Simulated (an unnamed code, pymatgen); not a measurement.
# Powder indexing, worked

Radiation: Cu Kα (mean) X-rays, λ = 1.54184 Å. One phase. It contains Ag, Si and F. Its calculated density is 3.83 g/cm³.

Calculated pattern (pymatgen): kinematic powder X-ray diffraction, neutral independent atoms without anomalous dispersion, Lorentz-polarisation factor of an unpolarised beam without monochromator, no thermal factor. Listed are lines of intensity 2 or more between 1° and 40°.

```tsv
2θ (°)	I
19.254	13.5
20.521	10.9
20.597	11.6
21.296	14.4
21.818	100.0
24.452	72.1
24.532	71.4
31.689	22.2
32.665	29.5
33.330	9.8
33.704	17.6
34.383	14.3
36.021	13.3
36.084	6.0
38.295	12.6
38.405	27.4
39.116	7.8
39.447	4.8
```

**Task.** Index the lines, give the cell and say what the absences tell of the space group.

A cell with triclinic axes accounts for every line: 1/d² = h²a*² + k²b*² + l²c*² + 2kl b*c* cos α* + 2hl a*c* cos β* + 2hk a*b* cos γ*. Least squares over the listed lines gives a*² = 0.053385, b*² = 0.060261, c*² = 0.047056, 2b*c* cos α* = 0.053540, 2a*c* cos β* = 0.024985 and 2a*b* cos γ* = 0.056201 Å⁻².

```
2θ (°)  1/d² obs     hkl  1/d² calc
19.254   0.04706     001    0.04706
20.521   0.05339     100    0.05339
20.597   0.05378  0 1 -1    0.05378
21.296   0.05745  1 -1 0    0.05745
21.818   0.06026     010    0.06026
24.452   0.07546  1 0 -1    0.07546
24.532   0.07594  1 -1 1    0.07595
31.689   0.12543     101    0.12543
32.665   0.13306  -1 1 1    0.13306
33.330   0.13838  1 1 -1    0.13838
33.704   0.14141  0 1 -2    0.14141
34.383   0.14699  1 -2 1    0.14699
36.021   0.16086     011    0.16086
36.084   0.16140  2 -1 0    0.16140
38.295   0.18102  0 2 -1    0.18102
38.405   0.18202  1 -2 0    0.18203
39.116   0.18856  1 -1 2    0.18856
39.447   0.19164  1 0 -2    0.19164
```

Cell: a = 4.9825 Å, b = 5.2537 Å, c = 5.3327 Å, α = 116.79°, β = 90.01°, γ = 116.24°; volume 108.2 Å³. Any other cell of this lattice indexes as well.

In the true structure no condition holds for general hkl: the lattice is primitive. The space group sets no further condition on zones or rows. Absences alone leave P1 and P-1; intensities must choose among them.

The cell's mass is ρV/1.6605 = 250 u, which 1 × SiAgF6 (249.94 u each) matches.

The pattern was computed from this structure, SiAgF₆, P-1 (no. 2):

| site | atom | x | y | z |
| --- | --- | --- | --- | --- |
| 1a | Ag | 0 | 0 | 0 |
| 1f | Si | 1/2 | 0 | 1/2 |
| 2i | F | 0.3020 | 0.1483 | 0.7443 |
| 2i | F | 0.8185 | 0.3639 | 0.6864 |
| 2i | F | 0.5954 | 0.8607 | 0.7086 |

A made-up structure: cell and coordinates come from a PBE relaxation of a made-up starting structure.

Wall times of the underlying runs (SiAgF6), all on 4 threads of AMD EPYC 9B45 (Zen 5), shared host:

| program | run | level | atoms | k-mesh | cutoff | wall time |
| --- | --- | --- | --- | --- | --- | --- |
| pymatgen | X-ray powder pattern | – | – | – | – | 0.94 s |
| unnamed code | cell relaxation | PBE | 8 | 6×7×6 | 420 eV | 54 s |

[Logs are printed without paths, hosts, clocks, repeated set-up lines and the standing remarks that a program may print on its own settings, such as how far it seeks lower states.]

[A formula made up here can match a known compound.]
